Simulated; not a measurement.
# How settings change the result for liquid tetramethoxysilane at 280 K (105 atoms), part 2 of 3

One fixed geometry of liquid tetramethoxysilane at 280 K (105 atoms) is solved on a ladder of settings. A setting counts as converged where the r.m.s. difference of forces stays under 1 % of the r.m.s. force.

Kohn-Sham DFT, PBE+D3(BJ), PAW (set soft_2), plane waves.

The cell: 20 C, 20 O, 5 Si and 60 H. The network of contacts between molecules at the start is that of the classical potential that made the cell. The density was typed from a rule of thumb and may lie off the real one at this temperature. The Brillouin zone is sampled at Γ only, in a cell whose shortest periodic width is 11 Å.

So far. Step 3 (Functional revPBE+D3(BJ)): Forces differ from the reference by 60 meV/Å r.m.s., 7.6 % of their size; the pressure by +0.41 GPa and the gap by +0.16 eV.

### Step 4. Functional HSE06+D3(BJ)

HSE06 mixes in a quarter of exact exchange at short range, which counters self-interaction, at a higher cost. Besides, the parameters of the dispersion term change with the functional.

This step: Kohn-Sham DFT, HSE06+D3(BJ), PAW (set soft_2), plane waves.

input.yaml

```yaml
crystal:
  lattice:
    - [10.70579, 0.0, 0.0]
    - [0.0, 10.70579, 0.0]
    - [0.0, 0.0, 10.70579]
  atoms:
    [... the 105 atom lines of step 2 ...]
kpoints:
  mp_grid: { grid: [1, 1, 1] }
hamiltonian:
  xc: hse06
  dispersion: d3bj
scf:
  occupations: { method: fermi_dirac, width: 0.05 }
output:
  forces: true
  stress: true
  populations: true
  dos:
    method: { smearing: { sigma: 0.15 } }
    de: 0.1
    projected: { site_lists: { C: [C], H: [H], O: [O], Si: [Si] } }
  eigenvalues: true
```

On the command line:

```bash
> dft run input.yaml --threads 4 --pin off --max-ram 8192MiB --backend cpu --events-out ev --progress --plain --runs-dir out
```

Numbers of over 12 decimals in the logs are rounded to 6 here.

The program printed:

```text
Warning: output.stress: scf.convergence.dr2_threshold = 1e-7 eV (the SCF's general default) is looser than the 1.6e-9 eV advised for a printed stress (1e-10 eV for each atom of the cell: 105, of which 16 are counted). What an SCF threshold leaves in a stress goes as its square root, and in the free energy as the threshold itself, and one threshold admits the most on a small cell: [...]
Warning: output.stress: scf.exx.energy_threshold = 1e-6 eV is looser than the 1.6e-7 eV advised for a stress under a hybrid functional (1e-8 eV for each atom of the cell: 105, of which 16 are counted). Every SCF of the exchange loop can meet its threshold on dr2 while the loop round them stops early: [...]
exact exchange: scf.exx.singularity resolves to wigner_seitz, which cuts the screened interaction at the faces of the exchange supercell's Wigner-Seitz cell, so that each pair interacts once, at the shortest of its separations (the periodic images that this leaves out come, [...]
[...]
Crystal: 105 atoms, lattice volume = 1227.033 Å³
Basis set: ecut = 420 eV, 23871 PW (Γ), exchange–correlation on 144×144×144 points (8 copies of the dense FFT grid, shifted against one another)
Bands: 245, of which v1, the nominal top of the filled ones, is band 140 counted from 1 (139 counted from 0)
Symmetry: 1 space group operations
[...]
k-points: 1
[...]
SCF iter   1: F=—  HF=-20514.955917 eV  |F-HF|=—  |Δ(HF+E_count)|=         —  Δρ=3.86e-3  dr2=2.36e-1  ethr=1.77e-3  ⟨swp⟩=16.0  Hψ=1388  notcnv=0
[...]
SCF iter   4: F=-20514.936685 eV  HF=-20514.937164 eV  |F-HF|=4.79e-4  |Δ(HF+E_count)|=   2.81e-3  Δρ=3.66e-4  dr2=1.17e-3  ethr=2.70e-6  ⟨swp⟩=3.0  Hψ=527  notcnv=0
SCF 1 stopped early in 4 iterations: F = -20514.936685 eV  dr2 = 1.17e-3
[...]
Exchange kernel: α = 0.2500, screened, ω = 0.2079 Å⁻¹, Wigner–Seitz truncation, v(0) = 936.9443 eV·Å³, q-mesh 1×1×1, nearest image of the exchange supercell L = 10.71 Å, pair-density grid 54×54×54, without the augmentation charges, whose exchange is taken in its separable form (sized by the pseudopotential files, 72×72×72 at the most)
Frozen-core exchange: fock
SCF iter   1: F=—  HF=-20517.228236 eV  |F-HF|=—  |Δ(HF+E_count)|=         —  Δρ=5.32e-3  dr2=2.54e-1  ethr=4.18e-6  ⟨swp⟩=14.0  Hψ=1402  notcnv=0
[...]
SCF iter   4: F=—  HF=-20517.204463 eV  |F-HF|=—  |Δ(HF+E_count)|=   4.94e-3  Δρ=3.32e-4  dr2=1.11e-3  ethr=3.22e-7  ⟨swp⟩=3.0  Hψ=778  notcnv=0
eigensolver tolerance schedule: the retry pair's looser diagonalisation over-reported the residual by 0.11 of it (diagonalisation noise at 0.12 of the residual, at the tolerance the schedule requests for it); recorded, not acted on — ethr = c·dr2/N_el stays at c = 1.0e-1
SCF iter   5: F=—  HF=-20517.204240 eV  |F-HF|=—  |Δ(HF+E_count)|=   2.23e-4  Δρ=5.80e-5  dr2=2.16e-4  ethr=2.91e-7  ⟨swp⟩=3.0  Hψ=469  notcnv=0
[...]
SCF iter   7: F=-20517.205466 eV  HF=-20517.205470 eV  |F-HF|=3.57e-6  |Δ(HF+E_count)|=   1.06e-4  Δρ=2.71e-5  dr2=1.32e-5  ethr=9.72e-9  ⟨swp⟩=4.0  Hψ=634  notcnv=0
SCF 2 stopped early in 7 iterations: F = -20517.205466 eV  dr2 = 1.32e-5
  Residual-converged pass: ⟨swp⟩=3.0  Hψ=519  notcnv=0  max |occ|·‖R‖ = 3.5e-6 eV (tolerance 6.7e-6 eV)  dr2=1.32e-5  dr2_onsite=2.40e-7  max |Δocc| = 0.0e0
[...]
hybrid outer 1: dexx = +7.739e-2 eV, tail = 8.86e-5 eV
[...]
Frozen-core exchange: fock
SCF iter   1: F=—  HF=-20517.204598 eV  |F-HF|=—  |Δ(HF+E_count)|=         —  Δρ=4.05e-5  dr2=1.51e-5  ethr=1.58e-7  ⟨swp⟩=10.0  Hψ=766  notcnv=0
[...]
SCF iter   5: F=-20517.204594 eV  HF=-20517.204594 eV  |F-HF|=7.13e-10  |Δ(HF+E_count)|=   7.82e-9  Δρ=4.50e-7  dr2=2.62e-9  ethr=9.06e-12  ⟨swp⟩=3.0  Hψ=480  notcnv=0
SCF 3 converged in 5 iterations: F = -20517.204594 eV  dr2 = 2.62e-9
[...]
hybrid outer 2: dexx = +1.358e-6 eV, tail = 1.73e-8 eV, Δε = 1.53e-3 eV (about 2.26e-5 eV left of the loop's levels), ΔF = 5.17e-3 eV/Å (tail 3.70e-4)
hybrid SCF converged: 2 outer / 12 inner (+4 warm-up), last move |dexx| = 1.36e-6 eV, tail = 1.73e-8 eV
Stability not checked: this state was not tested for a lower state beside it, because the functional holds exact exchange (a hybrid, or Hartree-Fock), whose exchange loop this test does not read (fock_operator; see scf.lower_state_search)
Free energy (F): -20517.204594 eV
Frozen-core exchange: fock
[...]
Internal energy: -20517.204594 eV  (E = F + TS)
E sigma→0 (E₀):  -20517.204594 eV
Fermi energy:    0.422170 eV
[...]
Σ components = -20517.204594   (vs F -20517.204594, Δ=0.00e0)
--- Forces (eV/Å), atoms counted from 1 ---
  atom   1  C     -0.74602192    -0.14645120    -0.42521591
  atom   2  O      0.51184979     0.55958734    -0.02351270
  atom   3  Si    -0.41180193    -0.26839855    -0.43012531
  atom   4  O      1.55473343    -0.29193168     0.97344976
[...]
atom 105  H     -0.14245041    -0.96856759     0.24985485
  max |Σ_I F_I| component: 2.41e-4 eV/Å
--- Stress (GPa, compression-positive) ---
       -0.652085      -0.928880      -0.203061
       -0.928877      -0.575218      -0.411521
       -0.203059      -0.411522      -0.510134
  P = ⅓ Tr σ = -0.5791 GPa (-5.791 kbar)
--- Band table (eV) ---
[...]
--- Löwdin populations: 105 sites ---
  site symbol       q [e]
     0      C      4.2017
     1      O      6.6072
     2     Si      2.1895
[...]
104      H      0.8030
  spilling = 0.015744 (of n_electrons = 280.000000)
```

Run time: 2.1 min. Hardware: 4 threads of Arm Neoverse V2, shared host; peak memory 2.6 GiB.

The program notes that the exchange threshold is loose for the stress and the SCF threshold is loose for the stress.

Forces differ from the reference by 200 meV/Å r.m.s., 26 % of their size; the pressure by -2.3 GPa and the gap by +1.5 eV. It took 2.1 min and 16 cycles; the reference's time can't be set against it, since the two runs asked for unlike analyses.

Numbers from this run:

```yaml
free_energy: -20517.2046 eV
free_energy_per_atom: -195.4019 eV/atom
scf_cycles: 16
pressure: -0.5791 GPa
r_m_s_force_component: 0.8089 eV/Å
longest_force: 3.12 eV/Å
fermi_energy: 0.4222 eV
spacing_of_highest_filled_and_lowest_empty_level: 6.674 eV
spilling_of_the_projection: 0.01574
```

Length of the force by element:

```csv
element,coordination,atoms,mean length of the force (eV/Å),spread,least,most
C,all,20,1.88,0.806,0.634,3.12
H,all,60,1.07,0.577,0.111,2.65
O,all,20,1.10,0.438,0.477,2.07
Si,all,5,1.04,0.302,0.653,1.47
```

Löwdin charges by element (they lack the spilled electrons, 0.042 e an atom on average):

```csv
element,coordination,atoms,mean charge (e),spread,least,most
C,all,20,-0.208,0.0159,-0.239,-0.169
H,all,60,0.192,0.0161,0.157,0.229
O,all,20,-0.601,0.0072,-0.615,-0.586
Si,all,5,1.81,0.0089,1.80,1.82
```

States in the cell by windows of 1 eV, zero at the Fermi level; the larger projections on atomic orbitals stand beside the total:

```csv
from (eV),to (eV),total,O p,C p,H s
-14,-13,0.3,0.0,0.0,0.1
-13,-11,0.0,0.0,0.0,0.0
-11,-10,10.0,4.0,2.5,1.3
-10,-9,26.6,11.2,8.8,3.6
-9,-8,34.6,11.5,14.8,6.8
-8,-7,46.8,15.4,20.5,9.3
-7,-6,2.0,0.7,0.8,0.4
-6,-5,11.1,5.4,2.3,2.3
-5,-4,40.2,23.2,6.7,7.7
-4,-3,28.7,20.8,2.9,4.3
-3,3,0.0,0.0,0.0,0.0
3,4,2.7,0.0,0.2,1.0
4,5,18.3,0.5,2.9,4.3
```

Between -26 and -14 eV lie 80 more states.

The levels nearest the highest filled one (over half full), pooled over k-points and spins:

```csv
level less the highest filled one (eV),occupation
-0.222,2
-0.173,2
-0.143,2
-0.0766,2
-0.0509,2
0,2
6.67,0
7.39,0
7.45,0
7.54,0
7.61,0
7.75,0
```

### Step 5. Dispersion D3(BJ)+ATM

The three-body term is added to the pairwise D3(BJ) of the reference. Such a term doesn't depend on the density, so the levels stay.

This step: Kohn-Sham DFT, PBE+D3(BJ) with three-body term, PAW (set soft_2), plane waves.

Changes to input.yaml since step 4:

```diff
@@ -10,4 +10,4 @@
 hamiltonian:
-  xc: hse06
-  dispersion: d3bj
+  xc: pbe
+  dispersion: d3bjatm
 scf:
@@ -17,3 +17,3 @@
   stress: true
-  populations: true
+  populations: intrinsic
   dos:
```

The program printed:

```text
[...]
Crystal: 105 atoms, lattice volume = 1227.033 Å³
Basis set: ecut = 420 eV, 23871 PW (Γ), exchange–correlation on 144×144×144 points (8 copies of the dense FFT grid, shifted against one another)
Bands: 245, of which v1, the nominal top of the filled ones, is band 140 counted from 1 (139 counted from 0)
Symmetry: 1 space group operations
[...]
k-points: 1
[...]
SCF iter   1: F=—  HF=-20515.472877 eV  |F-HF|=—  |Δ(HF+E_count)|=         —  Δρ=3.84e-3  dr2=2.33e-1  ethr=1.77e-3  ⟨swp⟩=5.0  Hψ=1068  notcnv=0  defer=87
[...]
SCF iter   8: F=—  HF=-20515.450405 eV  |F-HF|=—  |Δ(HF+E_count)|=   3.46e-6  Δρ=4.70e-6  dr2=4.37e-7  ethr=2.22e-9  ⟨swp⟩=2.0  Hψ=286  notcnv=0  defer=96
SCF iter   9: F=-20515.450404 eV  HF=-20515.450404 eV  |F-HF|=8.79e-8  |Δ(HF+E_count)|=   4.30e-7  Δρ=2.37e-6  dr2=7.45e-8  ethr=3.57e-11  ⟨swp⟩=16.0  Hψ=1800  notcnv=0
SCF 1 converged in 9 iterations: F = -20515.450404 eV  dr2 = 7.45e-8
[...]
SCF converged after 9 iterations
Free energy (F): -20515.450404 eV
[...]
Internal energy: -20515.450404 eV  (E = F + TS)
E sigma→0 (E₀):  -20515.450404 eV
Fermi energy:    0.876319 eV
[...]
Σ components = -20515.450404   (vs F -20515.450404, Δ=0.00e0)
--- Forces (eV/Å), atoms counted from 1 ---
  atom   1  C     -0.64883329     0.03927151    -0.43191457
  atom   2  O      0.06930583     0.58963497     0.20972405
  atom   3  Si    -0.35316155    -0.28941375    -0.40744817
  atom   4  O      1.34248566    -0.75119060     1.14621174
[...]
atom 105  H     -0.21909264    -0.69967909     0.19485849
  max |Σ_I F_I| component: 1.97e-4 eV/Å
--- Stress (GPa, compression-positive) ---
        1.706775      -0.907617      -0.194050
       -0.907615       1.754968      -0.496036
       -0.194050      -0.496036       1.814209
  P = ⅓ Tr σ = 1.7587 GPa (17.587 kbar)
--- Band table (eV) ---
[...]
--- intrinsic populations: 105 sites ---
  site symbol       q [e]
     0      C      4.3037
     1      O      6.6548
     2     Si      2.2709
[...]
104      H      0.8197
  spilling = 0.000000 (of n_electrons = 280.000000)
```

It took 11 s on 4 threads; peak memory 1.2 GiB; 42 s of CPU time.

Forces differ from the reference by 0.24 meV/Å r.m.s., 0.030 % of their size; the pressure by +0.048 GPa.

### Step 6. Cutoff 200 eV

A lower cutoff means fewer plane waves; the question is what that does to the forces. It goes from 420 to 200 eV.

This step: Kohn-Sham DFT, PBE+D3(BJ), PAW (set soft_2), plane waves.

Changes to input.yaml since step 5:

```diff
@@ -11,3 +11,3 @@
   xc: pbe
-  dispersion: d3bjatm
+  dispersion: d3bj
 scf:
@@ -17,3 +17,3 @@
   stress: true
-  populations: intrinsic
+  populations: true
   dos:
@@ -23 +23,3 @@
   eigenvalues: true
+basis:
+  ecutwfc: "200 eV"
```

The program printed:

```text
Warning: basis.ecutwfc = 200 eV is below the records' recommended 420 eV, and the density's cutoff is lower with it unless basis.ecutrho_ratio is high enough to keep the records' density cutoff: compare with a run at a higher cutoff
[...]
Crystal: 105 atoms, lattice volume = 1227.033 Å³
Basis set: ecut = 200 eV, 7881 PW (Γ), exchange–correlation on 100×100×100 points (8 copies of the dense FFT grid, shifted against one another)
Bands: 245, of which v1, the nominal top of the filled ones, is band 140 counted from 1 (139 counted from 0)
Symmetry: 1 space group operations
[...]
k-points: 1
[...]
SCF iter   1: F=—  HF=-20346.345347 eV  |F-HF|=—  |Δ(HF+E_count)|=         —  Δρ=8.23e-2  dr2=3.28e1  ethr=1.77e-3  ⟨swp⟩=6.0  Hψ=1142  notcnv=0  defer=42
[...]
SCF iter  10: F=-20335.619935 eV  HF=-20335.619935 eV  |F-HF|=4.44e-8  |Δ(HF+E_count)|=   6.54e-8  Δρ=2.37e-6  dr2=5.77e-8  ethr=3.57e-11  ⟨swp⟩=18.0  Hψ=1658  notcnv=0
SCF 1 converged in 10 iterations: F = -20335.619935 eV  dr2 = 5.77e-8
[...]
SCF converged after 10 iterations
Free energy (F): -20335.619935 eV
[...]
Internal energy: -20335.619935 eV  (E = F + TS)
E sigma→0 (E₀):  -20335.619935 eV
Fermi energy:    0.937052 eV
[...]
--- Forces (eV/Å), atoms counted from 1 ---
  atom   1  C      0.52397715     1.66071887    -0.39725971
  atom   2  O     -1.14110100    -0.36778809     0.50039157
  atom   3  Si    -0.24159133    -0.16773934    -0.42353825
  atom   4  O      1.24389942    -1.83056380     1.85816166
  atom   5  C     -0.62981350     1.27348632    -1.67511794
  atom   6  O     -1.05536362     0.73929720    -0.47429870
  atom   7  C      0.95418302    -1.87377899     1.50433885
  atom   8  O      1.65769063    -0.36124941    -1.07467611
  atom   9  C     -1.29997621     1.18423067     2.70205453
  atom  10  H     -0.47088942     0.29374465    -0.07223336
  atom  11  H      0.24698373    -0.33926163    -0.50795291
  atom  12  H      0.33442168    -0.45126821     0.80918607
  atom  13  H      0.15539722    -0.12900822    -0.05197064
  atom  14  H     -0.83069089     0.88731763    -0.29277927
[...]
atom 104  H      0.16132988    -0.04563567     0.44031794
  atom 105  H     -0.21720897    -0.62771395     0.23726155
  max |Σ_I F_I| component: 2.36e-4 eV/Å
--- Stress (GPa, compression-positive) ---
        4.931910      -0.978504      -0.111196
       -0.978505       4.818634      -0.869508
       -0.111199      -0.869508       4.713396
  P = ⅓ Tr σ = 4.8213 GPa (48.213 kbar)
--- Band table (eV) ---
[...]
--- Löwdin populations: 105 sites ---
  site symbol       q [e]
     0      C      4.1994
     1      O      6.6275
     2     Si      2.1832
[...]
104      H      0.8047
  spilling = 0.014151 (of n_electrons = 280.000000)
```

Elapsed: 4.7 s, on 4 threads; peak memory 0.58 GiB; 17 s of CPU time.

The program notes that the cutoff lies under the one recommended for these potentials.

Forces differ from the reference by 649 meV/Å r.m.s., 83 % of their size, far over a tolerance of 1 %; the energy by +1714 meV/atom, the pressure by +3.1 GPa and the gap by -0.16 eV. The setting is coarser than the default on purpose.

### Step 7. A run with a doubtful setting

The input is spoilt on purpose; the run shows how that looks.

input.yaml, the sections that differ from step 6:

```yaml
crystal:
  lattice:
    - [20.23101078, 0.0, 0.0]
    - [0.0, 20.23101078, 0.0]
    - [0.0, 0.0, 20.23101078]
  atoms:
    [... the 105 atom lines of step 2 ...]
scf:
  occupations: { method: fermi_dirac, width: 0.05 }
  max_iter: 50
output:
  forces: true
# kpoints, hamiltonian: as in step 6
# basis: removed
```

The program printed:

```text
[...]
Crystal: 105 atoms, lattice volume = 8280.427 Å³
Basis set: ecut = 420 eV, 161931 PW (Γ), exchange–correlation on 288×288×288 points (8 copies of the dense FFT grid, shifted against one another)
Bands: 245, of which v1, the nominal top of the filled ones, is band 140 counted from 1 (139 counted from 0)
Symmetry: 1 space group operations
[...]
k-points: 1
[...]
SCF iter   1: F=—  HF=-20143.623547 eV  |F-HF|=—  |Δ(HF+E_count)|=         —  Δρ=1.51e-2  dr2=3.61e1  ethr=1.77e-3  ⟨swp⟩=6.0  Hψ=783  notcnv=0  defer=44
[...]
SCF iter   4: F=—  HF=-20141.869291 eV  |F-HF|=—  |Δ(HF+E_count)|=   3.06e-1  Δρ=5.65e-3  dr2=4.85e0  ethr=1.77e-3  ⟨swp⟩=2.0  Hψ=240  notcnv=0  defer=2
automatic band count: iteration 4 solves 184 bands in place of 245: the levels show a gap, and the empty bands left out lie too high to hold charge; the band table lists the bands solved (type scf.n_extra_bands for more)
SCF iter   5: F=—  HF=-20141.778088 eV  |F-HF|=—  |Δ(HF+E_count)|=   9.12e-2  Δρ=5.49e-3  dr2=3.81e0  ethr=1.73e-3  ⟨swp⟩=2.0  Hψ=240  notcnv=0  defer=1
[...]
SCF iter  20: F=-20141.707450 eV  HF=-20141.707450 eV  |F-HF|=3.42e-7  |Δ(HF+E_count)|=   8.09e-7  Δρ=1.81e-6  dr2=3.92e-7  ethr=3.57e-10  ⟨swp⟩=3.0  Hψ=547  notcnv=0
SCF 1 converged in 20 iterations: F = -20141.707450 eV  dr2 = 3.92e-7
[...]
SCF converged after 20 iterations
Free energy (F): -20141.707450 eV
[...]
Internal energy: -20140.301699 eV  (E = F + TS)
E sigma→0 (E₀):  -20141.004575 eV
Entropy (-TS):   -1.405751 eV (-13.388 meV/atom)
Fermi energy:    -5.647654 eV
[...]
--- Forces (eV/Å), atoms counted from 1 ---
  atom   1  C      1.11688526     1.14946164     0.25860781
  atom   2  O      1.10234011     0.22365329    -0.51447957
  atom   3  Si    -0.00727005     0.10960117    -0.04428259
  atom   4  O      0.02921578     1.34402512    -0.94826754
  atom   5  C     -0.46083984     0.75179123    -0.64255668
  atom   6  O      0.80214441    -0.79798517     1.05964855
  atom   7  C      1.09254876    -0.39539746     0.15196888
  atom   8  O     -1.57579796     0.03859725    -0.02794770
  atom   9  C     -0.71826771    -0.96478730     0.76580949
  atom  10  H     -1.56301979    -0.21466549     2.27017533
  atom  11  H      1.64348532    -2.09792297    -0.51276315
  atom  12  H     -2.01983600    -0.27607165    -2.09323753
  atom  13  H     -1.51864279    -0.46766121     2.36019361
  atom  14  H      0.66172305    -2.68680725    -1.07230774
[...]
atom 104  H     -0.94738080     0.69070523     2.43028426
  atom 105  H      0.80102837    -2.55190321     0.47086867
  max |Σ_I F_I| component: 5.07e-5 eV/Å
```

Elapsed: 60 s, on 4 threads; peak memory 6.5 GiB; 3.9 min of CPU time.

The run converged on the changed input; its numbers don't describe the system as set up.

The fault in the input: a lattice typed in bohr (crystal.lattice). The fix is to type the lattice in Å.

How far it lies from the reference, the plane-wave single point:

```
r.m.s. difference of force components : 1734 meV/Å
longest difference of force vectors   : 6146 meV/Å
force difference over r.m.s. force    : 220.8 %
```

### Step 8. All settings compared

Each row is set against the plane-wave reference (Kohn-Sham DFT, PBE+D3(BJ), PAW (set soft_2), plane waves; r.m.s. force component 0.785 eV/Å). Energies are set beside the reference only for runs with its functional, potentials and electron count. The program adds a Pulay correction for the finite basis to its stress, so pressure follows the cutoff otherwise than in a code without one. Times are for 4 threads of Arm Neoverse V2, shared host. The reference's time includes grids, which some other runs skip.

```csv
run,"Δ force, r.m.s. (meV/Å)",share of r.m.s. force (%),Δ energy (meV/atom),Δ pressure (GPa),Δ gap (eV),cycles,time,host memory (GiB)
reference,-,-,-,-,-,9,12 s,1.2
functional revPBE+D3(BJ),59.7,7.61,-,0.415,0.162,9,10 s,1.2
functional HSE06+D3(BJ),200,25.5,-,-2.29,1.54,16,2.1 min,2.6
dispersion D3(BJ)+ATM,0.238,0.0303,-,0.0476,0,9,11 s,1.2
cutoff 200 eV,649,82.7,1714,3.11,-0.163,10,4.7 s,0.58
```

[end of part 2 of 3]

[Logs are printed without paths, hosts, clocks, repeated set-up lines and the standing remarks that a program may print on its own settings, such as how far it seeks lower states.]

[Hosts, paths, dates, database ids (printed as entryN), source tags and the programs' standing remarks are cut or masked in the printed files.]
